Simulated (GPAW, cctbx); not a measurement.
# Reading charge transfer from structure factors

CrPbO3, Pm-3m (no. 221), a = 3.8913 Å, b = 3.8913 Å, c = 3.8913 Å, α = 90.00°, β = 90.00°, γ = 90.00°.

| atom | mult. | x | y | z |
| --- | --- | --- | --- | --- |
| Pb1 | 1 | 0 | 0 | 0 |
| Cr1 | 1 | 1/2 | 1/2 | 1/2 |
| O1 | 3 | 0 | 1/2 | 1/2 |

The structure was built from the perovskite structure type, with a starting volume within about 10 % of a database entry's, and then relaxed; it need not be the stable form.

Absolute values of the static structure factors of the conventional cell from DFT (PBE, GPAW) against free spherical atoms, in electrons:

```
hkl  d (Å)  free atoms  crystal
010  3.891       47.84    47.69
011  2.752       83.89    83.31
111  2.247       65.94    66.95
020  1.946       95.25    95.52
021  1.740       43.09    43.23
121  1.589       71.22    71.08
022  1.376       80.41    80.35
122  1.297       40.00    40.09
030  1.297       40.00    40.05
031  1.230       63.54    63.52
```

**Question.** Which way does charge move, and which reflections show it best?

Project each element's phase sum on the total phase. |F| rises if density moves to atoms that scatter in phase and falls if it moves to atoms that scatter against it; the rule is for low angles, since changes of shape take over beyond. Where all elements are in phase the terms compete, and the compactness of the donor's and the acceptor's density matters too.

| hkl | Pb in phase | Cr in phase | O in phase | change (e) | (%) |
| --- | --- | --- | --- | --- | --- |
| 010 | +1.0 | -1.0 | -1.0 | -0.14 | -0.3 |
| 011 | +1.0 | +1.0 | -1.0 | -0.58 | -0.7 |
| 111 | +1.0 | -1.0 | +3.0 | +1.01 | +1.5 |
| 020 | +1.0 | +1.0 | +3.0 | +0.27 | +0.3 |
| 021 | +1.0 | -1.0 | -1.0 | +0.14 | +0.3 |
| 121 | +1.0 | +1.0 | -1.0 | -0.14 | -0.2 |
| 022 | +1.0 | +1.0 | +3.0 | -0.06 | -0.1 |
| 122 | +1.0 | -1.0 | -1.0 | +0.10 | +0.2 |

Low-angle reflections that set elements apart and change by more than 0.05 e: 010, 011, 111 and 021. The signs fit a gain of density on O and a loss on Pb and Cr, apart from 021. The best witness is 111, +1.5 %, where O enters with +3.0. The real-space density agrees: Voronoi charges Pb +0.45, Cr +0.56, O -0.34 e. The shortest bond, Cr–O, has Δρ = +0.04 e/Å³ at its midpoint, low for a shared bond; with the charge transfer this is a polar contact. Limits: a ferromagnetic start is the only order tried, and the real ground state may be antiferromagnetic or insulating; no Hubbard U on Cr.

Measured cost of the runs behind these results (CrPbO3), on shared hosts:

| program | run | level | atoms | k-mesh | cutoff | hardware | wall time |
| --- | --- | --- | --- | --- | --- | --- | --- |
| GPAW | relaxation | PBE, spin-polarised | 5 | 4×4×4 | 900 eV | 4 MPI ranks of Intel Xeon Platinum 8488C (Sapphire Rapids) | 52 s |
| GPAW | SCF and density | PBE, spin-polarised | 5 | 5×5×5 | 550 eV | 4 MPI ranks of Intel Xeon Platinum 8488C (Sapphire Rapids) | 18 s |
| cctbx | structure factors | – | – | – | – | 1 thread of Intel Xeon Platinum 8488C (Sapphire Rapids) | 0.23 s |

Each time is that of one step. Some steps read the files of earlier runs, which need not all be listed here.

[Outputs are excerpts: Python notices, other lines and further rows are left out; steps that failed or that the build refused (PBEsol, TPSS) are not shown.]

[Logs are printed without paths, hosts, clocks, repeated set-up lines and the standing remarks that a program may print on its own settings, such as how far it seeks lower states.]
